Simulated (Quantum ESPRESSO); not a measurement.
# The (110) face of zinc-blende AlAs (10-atom slab): surface electronic structure, part 4 of 5

How far below the vacuum do the levels of the (110) face of zinc-blende AlAs (10-atom slab) lie, and where along the normal do they sit?

Quantum ESPRESSO 7.5; DFT, PBEsol, plane waves, ultrasoft GBRV pseudopotentials, scalar-relativistic.

So far: The structure; Relaxation; Self-consistent run; Planar potential and vacuum level; Projected DOS and spectra.

## 5. Projected DOS and spectra (continued)

Shapes are the site's partial DOS without matrix elements, which overweights lines from ligand s bands. Emission peaks, by row:

```csv
line,energy (eV),height (%)
As K-beta valence,-1.365,100
"As K-beta valence, E along x",-1.665,94.31
"As K-beta valence, E along y",-1.165,100.2
"As K-beta valence, E along z",-1.265,108
As L3-N1,-10.12,100
Al K-beta,-10.07,58.07
Al K-beta,-4.915,26.94
Al K-beta,-1.415,100
"Al K-beta, E along x",-10.02,62.54
"Al K-beta, E along x",-5.015,26.31
"Al K-beta, E along x",-1.315,96.01
"Al K-beta, E along y",-10.12,58.34
"Al K-beta, E along y",-2.115,96.05
"Al K-beta, E along y",-1.465,102.3
"Al K-beta, E along z",-10.07,53.38
"Al K-beta, E along z",-4.965,31.39
"Al K-beta, E along z",-2.215,81.81
"Al K-beta, E along z",-1.365,102.9
"Al L2,3",-10.77,22.6
"Al L2,3",-10.22,23.53
"Al L2,3",-4.965,100
"Al L2,3",-3.315,23.64
"Al L2,3",-2.815,19.83
"Al L2,3",-1.415,12.65
```

The spectra weight each projected shell by its atomic cross section (Dirac–Hartree–Slater) and angular factor, for linear light with the analyser at 30° from the polarisation. Broadening, on top of any smearing of the DOS itself: a Gaussian of 0.6 eV and a Lorentzian of 0.05 eV plus 0.03 times the binding energy (full widths). Each atom is damped by exp[−depth/(λ cos θ)], θ = 0° from the normal, λ from the universal curve. Curves are cut 10 eV under the photon energy, above any shell that the free atom's threshold puts out of reach, or at the lower edge of the window: 11.2 eV at 21.2 eV, 12 eV at 60 eV, 12 eV at 1486.7 eV and 12 eV at 9251.7 eV. Dipole terms alone, which is rough above 3 keV; no background, satellites or final-state effects.

How the area divides among the shells (%):

```csv
shell,21.2 eV,60 eV,1486.7 eV,9251.7 eV
As 4s,0.1,32.3,38.3,70.3
As 4p,96.2,14.2,51.1,23.1
Al 3s,2.8,24.5,9.2,6.5
Al 3p,0.9,29.0,1.4,0.1
```

## 6. Bands by layer

The bands are solved at chosen points on the fixed potential, and their plane-wave coefficients give each state's share by layer.

bands.in reads:

```
&control
  calculation = 'bands'
  prefix = 'pes'
  outdir = './tmp'
  pseudo_dir = './pp'
  verbosity = 'high'
/
&system
  ibrav = 0
  nat = 10
  ntyp = 2
  ecutwfc = 40.0
  ecutrho = 200.0
  occupations = 'smearing'
  nbnd = 35
  smearing = 'fd'
  degauss = 0.00147
/
&electrons
  conv_thr = 6e-08
  mixing_beta = 0.3
  electron_maxstep = 120
  mixing_mode = 'local-TF'
  diago_full_acc = .true.
/
ATOMIC_SPECIES
As 74.9216 as_pbesol_v1.uspp.F.UPF
Al 26.9815 al_pbesol_v1.uspp.F.UPF
CELL_PARAMETERS angstrom
 4.002931360 0.000000000 0.000000000
 0.000000000 5.661001570 0.000000000
 0.000000000 0.000000000 22.305862650
ATOMIC_POSITIONS crystal
As 0.500000000 0.280259040 0.690258940
Al 0.000000000 0.075070490 0.657926200
Al 0.500000000 0.490324790 0.593643220
As 0.000000000 0.742708740 0.589544760
Al 0.000000000 0.000000000 0.500000000
As 0.500000000 0.250000000 0.500000000
Al 0.500000000 0.490324790 0.406356780
As 0.000000000 0.742708740 0.410455240
Al 0.000000000 0.075070490 0.342073800
As 0.500000000 0.280259040 0.309741060
K_POINTS crystal
48
 0.50000000 0.00000000 0.00000000 1
 0.46428571 0.00000000 0.00000000 1
 0.42857143 0.00000000 0.00000000 1
 0.39285714 0.00000000 0.00000000 1
 0.35714286 0.00000000 0.00000000 1
 0.32142857 0.00000000 0.00000000 1
 ! [... 40 more points ...]
 0.50000000 0.10000000 0.00000000 1
 0.50000000 0.05000000 0.00000000 1
```

On the command line:

```console
OMP_NUM_THREADS=1 mpirun -n 4 pw.x -nk 4 -in bands.in > bands.out
```

Output:

```text
[banner, memory and clock lines left out]
Program PWSCF v.7.5 starts

          URL

     Atomic positions and unit cell read from directory:
     ./tmp/pes.save/

     Message from routine setup:
     using ibrav=0 with symmetry is DISCOURAGED, use correct ibrav instead

     G-vector sticks info

     bravais-lattice index     =            0
     lattice parameter (alat)  =       7.5644  a.u.
     unit-cell volume          =    3411.0418 (a.u.)^3
     number of atoms/cell      =           10
     number of atomic types    =            2
     number of electrons       =        40.00
     number of Kohn-Sham states=           35
     kinetic-energy cutoff     =      40.0000  Ry
     charge density cutoff     =     200.0000  Ry
     Exchange-correlation= SLA  PW   PSX  PSC
                           (   1   4  10   8   0   0   0)

     celldm(1)=   7.564444  celldm(2)=   0.000000  celldm(3)=   0.000000
     celldm(4)=   0.000000  celldm(5)=   0.000000  celldm(6)=   0.000000

     crystal axes: (cart. coord. in units of alat)
               a(1) = (   1.000000   0.000000   0.000000 )
               a(2) = (   0.000000   1.414214   0.000000 )
               a(3) = (   0.000000   0.000000   5.572382 )

     reciprocal axes: (cart. coord. in units 2 pi/alat)
               b(1) = (  1.000000  0.000000  0.000000 )
               b(2) = (  0.000000  0.707107  0.000000 )
               b(3) = (  0.000000  0.000000  0.179456 )

     PseudoPot. # 1 for As read from file:
     ./pp/as_pbesol_v1.uspp.F.UPF
     Pseudo is Ultrasoft + core correction, Zval =  5.0
     Generated by new atomic code, or converted to UPF format
     Using radial grid of  875 points,  6 beta functions with:
                l(1) =   0
                l(2) =   0
                l(3) =   1
                l(4) =   1
                l(5) =   2
                l(6) =   2
     Q(r) pseudized with  8 coefficients,  rinner =    1.300   1.300   1.300
                                                       1.300   1.300

     PseudoPot. # 2 for Al read from file:
     ./pp/al_pbesol_v1.uspp.F.UPF
     Pseudo is Ultrasoft + core correction, Zval =  3.0
     Generated by new atomic code, or converted to UPF format
     Using radial grid of  893 points,  3 beta functions with:
                l(1) =   0
                l(2) =   1
                l(3) =   2
     Q(r) pseudized with  8 coefficients,  rinner =    0.900   0.900   0.900
                                                       0.900   0.900

     atomic species   valence    mass     pseudopotential
     As                5.00    74.92160     As( 1.00)
     Al                3.00    26.98150     Al( 1.00)

      4 Sym. Ops. (no inversion) found

                                    s                        frac. trans.

      isym =  1     identity

 cryst.   s( 1) = (     1          0          0      )
                  (     0          1          0      )
                  (     0          0          1      )

 cart.    s( 1) = (  1.0000000  0.0000000  0.0000000 )
                  (  0.0000000  1.0000000  0.0000000 )
                  (  0.0000000  0.0000000  1.0000000 )

      isym =  2     180 deg rotation - cart. axis [0,1,0]

 cryst.   s( 2) = (    -1          0          0      )
                  (     0          1          0      )
                  (     0          0         -1      )

 cart.    s( 2) = ( -1.0000000  0.0000000  0.0000000 )
                  (  0.0000000  1.0000000  0.0000000 )
                  (  0.0000000  0.0000000 -1.0000000 )

      isym =  3     inv. 180 deg rotation - cart. axis [0,0,1]

 cryst.   s( 3) = (     1          0          0      )
                  (     0          1          0      )
                  (     0          0         -1      )

 cart.    s( 3) = (  1.0000000  0.0000000  0.0000000 )
                  (  0.0000000  1.0000000  0.0000000 )
                  (  0.0000000  0.0000000 -1.0000000 )

      isym =  4     inv. 180 deg rotation - cart. axis [1,0,0]

 cryst.   s( 4) = (    -1          0          0      )
                  (     0          1          0      )
                  (     0          0          1      )

 cart.    s( 4) = ( -1.0000000  0.0000000  0.0000000 )
                  (  0.0000000  1.0000000  0.0000000 )
                  (  0.0000000  0.0000000  1.0000000 )

   Cartesian axes

     site n.     atom                  positions (alat units)
         1        As     tau(   1) = (   0.5000000   0.3963463   3.8463865  )
         2        Al     tau(   2) = (   0.0000000   0.1061657   3.6662161  )
         3        Al     tau(   3) = (   0.5000000   0.6934242   3.3080068  )
         4        As     tau(   4) = (   0.0000000   1.0503491   3.2851686  )
         5        Al     tau(   5) = (   0.0000000   0.0000000   2.7861910  )
         6        As     tau(   6) = (   0.5000000   0.3535535   2.7861910  )
         7        Al     tau(   7) = (   0.5000000   0.6934242   2.2643752  )
         8        As     tau(   8) = (   0.0000000   1.0503491   2.2872134  )
         9        Al     tau(   9) = (   0.0000000   0.1061657   1.9061659  )
        10        As     tau(  10) = (   0.5000000   0.3963463   1.7259955  )

   Crystallographic axes

     site n.     atom                  positions (cryst. coord.)
         1        As     tau(   1) = (  0.5000000  0.2802590  0.6902589  )
[...]
9        Al     tau(   9) = (  0.0000000  0.0750705  0.3420738  )
        10        As     tau(  10) = (  0.5000000  0.2802590  0.3097411  )

     number of k points=    48  Fermi-Dirac smearing, width (Ry)=  0.0015
                       cart. coord. in units 2pi/alat
        k(    1) = (   0.5000000   0.0000000   0.0000000), wk =   0.0416667
        k(    2) = (   0.4642857   0.0000000   0.0000000), wk =   0.0416667
        k(    3) = (   0.4285714   0.0000000   0.0000000), wk =   0.0416667
        k(    4) = (   0.3928571   0.0000000   0.0000000), wk =   0.0416667
        k(    5) = (   0.3571429   0.0000000   0.0000000), wk =   0.0416667
        k(    6) = (   0.3214286   0.0000000   0.0000000), wk =   0.0416667
        k(    7) = (   0.2857143   0.0000000   0.0000000), wk =   0.0416667
        k(    8) = (   0.2500000   0.0000000   0.0000000), wk =   0.0416667
        k(    9) = (   0.2142857   0.0000000   0.0000000), wk =   0.0416667
        k(   10) = (   0.1785714   0.0000000   0.0000000), wk =   0.0416667
[...]
cryst. coord.
[...]
k(   44) = (   0.5000000   0.2500000   0.0000000), wk =   0.0416667
        k(   45) = (   0.5000000   0.2000000   0.0000000), wk =   0.0416667
        k(   46) = (   0.5000000   0.1500000   0.0000000), wk =   0.0416667
        k(   47) = (   0.5000000   0.1000000   0.0000000), wk =   0.0416667
        k(   48) = (   0.5000000   0.0500000   0.0000000), wk =   0.0416667

     Dense  grid:   162899 G-vectors     FFT dimensions: (  36,  50, 192)

     Smooth grid:   116673 G-vectors     FFT dimensions: (  32,  45, 180)

     Dynamical RAM for                 wfc:       7.78 MB

     Dynamical RAM for     wfc (w. buffer):       7.78 MB

     Dynamical RAM for           str. fact:       4.97 MB

     Dynamical RAM for           local pot:       0.00 MB

     Dynamical RAM for          nlocal pot:      30.02 MB

     Dynamical RAM for                qrad:       2.27 MB

     Dynamical RAM for          rho,v,vnew:      15.37 MB

     Dynamical RAM for           G-vectors:      10.21 MB

     Dynamical RAM for          h,s,v(r/c):       0.22 MB

     Dynamical RAM for          <psi|beta>:       0.07 MB

     Dynamical RAM for                 psi:      15.56 MB

     Dynamical RAM for                hpsi:      15.56 MB

     Dynamical RAM for                spsi:      15.56 MB

     Dynamical RAM for      wfcinit/wfcrot:      15.59 MB

     Dynamical RAM for           addusdens:     120.55 MB

     The potential is recalculated from file :
     ./tmp/pes.save/charge-density

     negative rho (up, down):  4.686E-04 0.000E+00
     Starting wfcs are   40 randomized atomic wfcs

     Band Structure Calculation
     Davidson diagonalization with overlap

     Computing kpt #:     1  of    12 on this pool

     Computing kpt #:     2  of    12 on this pool

     Computing kpt #:     3  of    12 on this pool

     Computing kpt #:     4  of    12 on this pool

     Computing kpt #:     5  of    12 on this pool

     Computing kpt #:     6  of    12 on this pool

     Computing kpt #:     7  of    12 on this pool

     Computing kpt #:     8  of    12 on this pool

     Computing kpt #:     9  of    12 on this pool

     Computing kpt #:    10  of    12 on this pool

     Computing kpt #:    11  of    12 on this pool

     Computing kpt #:    12  of    12 on this pool

     ethr =  1.50E-10,  avg # of iterations = 62.3

     End of band structure calculation

          k = 0.5000 0.0000 0.0000 ( 14584 PWs)   bands (ev):

   -11.2657 -11.0499 -10.9547 -10.4654 -10.3593  -5.8660  -5.8148  -5.5203
    -5.5130  -5.3383  -3.9147  -3.6864  -3.2635  -2.8036  -2.7891  -2.2593
    -2.1913  -2.0816  -1.7405  -1.3573  -0.1252   0.6506   1.5126   1.5887
     1.9683   2.2192   3.1243   3.2330   3.3671   3.8151   3.8306   4.9611
     5.0521   5.4772   5.6063

          k = 0.4643 0.0000 0.0000 ( 14584 PWs)   bands (ev):

   -11.3280 -10.9984 -10.9766 -10.4594 -10.3691  -5.8515  -5.8202  -5.5748
    -5.4732  -5.2294  -3.9583  -3.7015  -3.2112  -2.8144  -2.8134  -2.2650
    -2.1864  -2.0716  -1.7450  -1.3575  -0.0856   0.6628   1.5195   1.6512
     1.9257   2.2843   3.0810   3.2282   3.3502   3.8266   3.8849   4.9473
     5.0970   5.5431   5.5440

          k = 0.4286 0.0000 0.0000 ( 14596 PWs)   bands (ev):

   -11.4467 -11.0359 -10.9122 -10.4468 -10.3968  -5.8270  -5.8190  -5.6189
    -5.3524  -5.0291  -4.0534  -3.7420  -3.0963  -2.8765  -2.8392  -2.2788
[...]
5.1845   5.3930   5.6949

          k = 0.3929 0.0000 0.0000 ( 14572 PWs)   bands (ev):

[...]
5.2075   5.2828   5.7229

          k = 0.3571 0.0000 0.0000 ( 14579 PWs)   bands (ev):

[...]
5.1624   5.3608   5.5907

          k = 0.3214 0.0000 0.0000 ( 14559 PWs)   bands (ev):

[...]
5.1429   5.3202   5.5195

          k = 0.2857 0.0000 0.0000 ( 14601 PWs)   bands (ev):

[...]
4.9206   5.0394   5.5492

          k = 0.2500 0.0000 0.0000 ( 14567 PWs)   bands (ev):

[...]
4.8207   4.9071   5.3649

          k = 0.2143 0.0000 0.0000 ( 14573 PWs)   bands (ev):

[...]
4.5893   4.7888   4.9218

          k = 0.1786 0.0000 0.0000 ( 14569 PWs)   bands (ev):

[...]
4.4194   4.4687   4.7222

[...]
k = 0.5000 0.1768 0.0000 ( 14528 PWs)   bands (ev):

[...]
5.4873   5.7456   5.8470

          k = 0.5000 0.1414 0.0000 ( 14548 PWs)   bands (ev):

[...]
5.5328   5.6722   5.8466

          k = 0.5000 0.1061 0.0000 ( 14542 PWs)   bands (ev):

[...]
5.5828   5.5999   5.7087

          k = 0.5000 0.0707 0.0000 ( 14564 PWs)   bands (ev):

[...]
1.9888   2.2115   3.0436   3.1052   3.5710   3.7951   3.9100   5.0712
     5.3306   5.6034   5.6241

          k = 0.5000 0.0354 0.0000 ( 14556 PWs)   bands (ev):

   -11.2635 -11.0483 -10.9530 -10.4645 -10.3587  -5.8630  -5.8125  -5.5524
    -5.5352  -5.3611  -3.8633  -3.6821  -3.2438  -2.8428  -2.8227  -2.2608
    -2.1522  -2.0793  -1.7402  -1.3527  -0.1019   0.6481   1.5579   1.6230
     1.9708   2.2164   3.1032   3.1944   3.4210   3.8151   3.8418   4.9964
     5.1292   5.5128   5.6066

     XML data file, pseudopotentials, collected wavefunctions

                                        0.00s GPU  (     764 calls)
```

The job ended after 1.9 min (4 MPI ranks of Intel Xeon 6975P-C (Granite Rapids), shared host).

A(k,E), total over k along the path and E. Zero: valence-band maximum.

Ten even steps from '0' (0.0 eV⁻¹) to '9' (8.0 eV⁻¹), each cell a mean:
```
002147886676666677437944542000
332335445556654456543356543543
544233464442235555443233332345
023646522223332245564434232100
344433333444333332212222346743
321022233334446532123222100033
121320123222110000000122233211
012000000000000000000000001210
100000000000000000000000000011
000001135544210011111000000000
223333555445788865544443334322
666644433345679985564334445566
343334444443320046201454443133
223345664434210001663322336732
332343100012211221023333421233
002332333310011113400000000000
122222100011222121133000000000
875322222222222222343544456788
110011122211121111112343442211
000000000000000000000011100000
000000000000000000000000000000
000000000000000000000000000000
```
Columns: k along the path (Å⁻¹) from 0 to 2.68; rows upwards: E (eV) from -7.36 to 5.43.

A(k,E), top over k along the path and E. Zero: valence-band maximum.

Ten even steps from '0' (0.01 eV⁻¹) to '9' (2.60 eV⁻¹), each cell a mean:
```
002158886675566778427844553000
433435445556654456543355434554
654233454443335655443222322346
024645521113332255564444332100
333333444544444432312222346743
321023234445556542234322200023
222420123322110000000122243222
012000000000000000000000001210
100000000000000000000000000011
000001135544210011111100000000
334334555455789965555544345433
788754534456789996564345555677
332234454442220036202454442123
112335654433210001664322335521
332343100012211221023333321233
002332322310011223410000000000
123221100011222221143100000000
875322222222111111233544457888
000001111111111111112344442110
000000000000000000000001100000
000000000000000000000000000000
000000000000000000000000000000
```
Columns: k along the path (Å⁻¹) from 0 to 2.68; rows upwards: E (eV) from -7.36 to 5.43.

(Continued in part 5 of 5.)

[Logs are printed without paths, hosts, clocks, repeated set-up lines and the standing remarks that a program may print on its own settings, such as how far it seeks lower states.]

[Hosts, paths, dates, database ids (printed as entryN), source tags and the programs' standing remarks are cut or masked in the printed files.]

[Maps of the electrostatic potential energy from the unnamed code leave out the sawtooth potential of an applied field or a dipole correction, so their vacuum need not be flat; work functions include it.]
